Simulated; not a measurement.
# Relaxation energies, level shift and residence time of an excess electron in a 65-atom model of 29BaO-71TiO₂ glass

An electron that enters a titanate glass from an electrode, or is left behind by lost oxygen, can carry leakage current unless the network traps it. How long it stays in a trap depends on the energy gained when the atoms relax around it. The first attempt below gets that energy wrong; the error is found by a check and corrected before any result is compared.

## The cell and its two structures

The model is one periodic cell, Ba₇Ti₁₇O₄₁. R₀ is the relaxed structure of the neutral cell, R_q that of the cell with one extra electron and a uniform compensating background. All energies are computed with Kohn–Sham theory in the local density approximation (LDA). Only their differences matter here; a level near 9 eV on this scale is not an electron affinity.

| quantity | symbol | value | unit | origin |
| --- | --- | --- | --- | --- |
| energy of the neutral cell on its own structure R₀, less −104975 eV | E_0(R_0) | 0.086489 | eV | computed [1] |
| energy of the charged cell on R₀ (first step of its relaxation), same zero | E_q(R_0) | 9.28075 | eV | computed [1] |
| energy of the charged cell on its relaxed structure R_q | E_q(R_q) | 9.16924 | eV | computed [1] |
| energy of the neutral cell on R_q | E_0(R_q) | 0.24472 | eV | computed [1] |
| lowest empty level of the neutral cell on R₀, on the runs' scale (zero at the mean electrostatic potential) | ε_0(R_0) | 9.0652 | eV | computed [1] |
| lowest empty level of the neutral cell on R_q | ε_0(R_q) | 8.6773 | eV | computed [1] |
| the same level in the charged cell on R_q (now filled in one spin) | ε_q(R_q) | 9.0946 | eV | computed [1] |
| distance from the highest filled to the lowest empty level of the neutral cell on R₀, zone centre (either may be an isolated state) | E_g | 2.80 | eV | computed [1] |
| temperature | T | 358 | K | chosen condition |
| attempt frequency | ν | 1.00×10¹³ | 1/s | assumed, of the order of a lattice vibration |
| unscreened image energy of a unit point charge in this cell, αe²/(8πε₀V^(1/3)) | u | 2.08 | eV | from the cell, by an Ewald sum |

[1] Computed: unnamed code, Kohn-Sham DFT, LDA, PAW, plane waves; PAW set soft_1.

Constants: k_B = 8.6173×10⁻⁵ eV/K.

## First attempt: the trap depth from the level

Let λ_q be the energy the charged cell gains by relaxing. If thermal release has to give this energy back, and the network tries with frequency ν, the residence time is

τ = ν⁻¹ exp(λ_q/k_BT)

The relaxation pulls the lowest empty level of the neutral cell down into the gap by

Δε = ε₀(R₀) − ε₀(R_q) = 9.0652 − 8.6773 = 0.388 eV

The electron occupies this level, so its descent is taken as the energy gained, λ_q = 0.388 eV. At 358 K, about 85 °C,

τ = exp[0.388/(8.6173×10⁻⁵ × 358)]/(1.00×10¹³ s⁻¹) = 2.9×10⁻⁸ s

## The check and the fault

The energy gained can also be read directly from the total energy of the charged cell before and after relaxation:

λ_q = E_q(R₀) − E_q(R_q) = 9.28075 − 9.16924 = 0.112 eV

The level has fallen by more than three times what the whole cell gained, so its descent cannot be the trapping energy. Part of the difference is the cost of distorting the network, which is seen when the electron is removed and the atoms are held at R_q:

λ₀ = E₀(R_q) − E₀(R₀) = 0.24472 − 0.086489 = 0.158 eV

The energy to add an electron at fixed atoms is V = E(N+1) − E(N). On the two structures it is

V(R₀) = 9.28075 − 0.086489 = 9.1943 eV

V(R_q) = 9.16924 − 0.24472 = 8.9245 eV

Writing out the four energies gives an identity, with no assumption about the shape of the energy surfaces:

V(R₀) − V(R_q) = λ_q + λ₀ = 0.112 + 0.158 = 0.270 eV

The descent of the vertical level thus pays for the strain as well as for the net gain. The eigenvalue moved further, by 0.388 eV, because it is not itself the vertical energy, as the next section shows.

With the right λ_q the residence time becomes

τ = exp[0.112/(8.6173×10⁻⁵ × 358)]/(1.00×10¹³ s⁻¹) = 3.8×10⁻¹² s

## The vertical level from two eigenvalues

Janak's theorem, ∂E/∂f = ε, makes the vertical energy an integral over the occupation f of the level:

V = ∫₀¹ ε(f) df

If ε is linear in f, the integral is the mean of the end values, here the eigenvalues of the neutral and the charged cell on R_q:

V_SJ = [ε₀(R_q) + ε_q(R_q)]/2 = (8.6773 + 9.0946)/2 = 8.8860 eV

The difference of the same two eigenvalues is the curvature of E(N):

U = 9.0946 − 8.6773 = 0.417 eV

It contains the self-interaction of the localised state, which raises the level as it fills, and the interaction with periodic images and background, which lowers it. The positive sign shows that the first prevails.

On R₀ the vertical energy already lies above the empty eigenvalue:

δ(R₀) = V(R₀) − ε₀(R₀) = 9.1943 − 9.0652 = 0.13 eV

| quantity | model | reference value | unit | model less reference |
| --- | --- | --- | --- | --- |
| vertical level on R_q: midpoint of two eigenvalues against the difference of total energies | 8.8860 | 8.9245 (a) | eV | −0.039 |
| the neutral cell's eigenvalue alone against the same difference | 8.6773 | 8.9245 (a) | eV | −0.25 |
| relaxation energy of the charged cell against the strain energy of the neutral one (equal for equal parabolas) | 0.112 | 0.158 (a) | eV | −0.0460 (−29 %) |

(a) Full calculation, as in [1].

## What the comparison shows

The reference for the midpoint is the difference of total energies from the same runs, so this tests linearity in f and not the functional. The midpoint is 0.039 eV too low, while the empty eigenvalue alone is too low by 0.25 eV. Averaging therefore removes most of the error. The sign of the remainder means that ε(f) lies, on average, above the straight line between its ends. A likely but untested reason is that the orbital spreads as it fills, so that its self-repulsion grows less quickly towards full occupation.

Equal parabolas for the two charge states would make λ_q and λ₀ equal, but λ_q is 29 % smaller. Either the curvatures differ, or the electron on R₀ sits in a more extended state, below the parabola of the trapped one. The full calculation shows that the electron on R₀ is indeed more extended: the leading titanium atom holds roughly a fifth of the summed spin moments there, against about a third after relaxation. The smeared occupations used in the calculation also share it between two close-lying levels on R₀. A difference in curvature may still contribute.

## How far the residence time can be trusted

The largest doubt comes from the periodic images. For a charge localised on both structures, λ_q and λ₀ each lack a term

u(1/ε∞ − 1/ε_s)

where ε∞ and ε_s are the electronic and static dielectric constants. They were not computed for this model. With rough values of 5 and 20, the term is about 0.3 eV, more than either relaxation energy, and it would lengthen τ by a factor of order 10⁴. If the electron is instead spread over the cell on R₀, λ_q is too large by u/ε_s, roughly 0.1 eV, and hardly any trap remains. The offset on R₀ suggests a case between these limits.

LDA also spreads excess electrons too widely and understates the relaxation energies. The release barrier may exceed λ_q, and the frontier level of so small a cell is not a mobility edge. The few picoseconds are therefore the uncorrected result for this one site, neither a bound nor a lifetime for the glass.

## What this says of the glass

The spin moments show where the relaxed electron sits.

Atoms with the largest spin moments in the charged, relaxed cell (moments in spheres about the atoms) (computed: unnamed code, Kohn-Sham DFT, LDA, PAW, plane waves; PAW set soft_1):

| atom | moment (μB) | share of the summed magnitudes |
| --- | --- | --- |
| Ti | 0.22 | 0.32 |
| Ti | 0.11 | 0.15 |
| Ti | 0.056 | 0.080 |

The leading titanium atom carries about a third of the summed moments, and the first two together about half. At this level of theory the electron is shared among several titanium atoms and is not a compact Ti³⁺ centre, though LDA favours such sharing.

The computed relaxation energies are 0.112 eV for the charged cell and 0.158 eV for the neutral one. The vertical level moves down by 0.270 eV, about a tenth of the computed gap, and the midpoint of two eigenvalues locates it to within 0.039 eV. In the full calculation the same titanium atom carries the largest moment before and after relaxation, so disorder favours this site before any atom responds. Relaxation then deepens a site that the glass structure had prepared.

Measured cost of this study's runs, whether or not they are used above (Ba7Ti17O41, 65 atoms, k-mesh 1×1×1, cutoff 420 eV), all on 4 threads of Arm Neoverse V2, shared host:

| run | level | charge | runs | wall time |
| --- | --- | --- | --- | --- |
| relaxation of atoms | LDA | 0 | 1 | 2 min |
| SCF and DOS | LDA | 0 | 2 | 16 s each |
| SCF and DOS | LDA, spin-polarised | -1 | 2 | 39 to 45 s each |
| relaxation of atoms | LDA, spin-polarised | -1 | 1 | 2.5 min |
| relaxation of atoms | LDA, spin-polarised | +1 | 1 | 4 min |
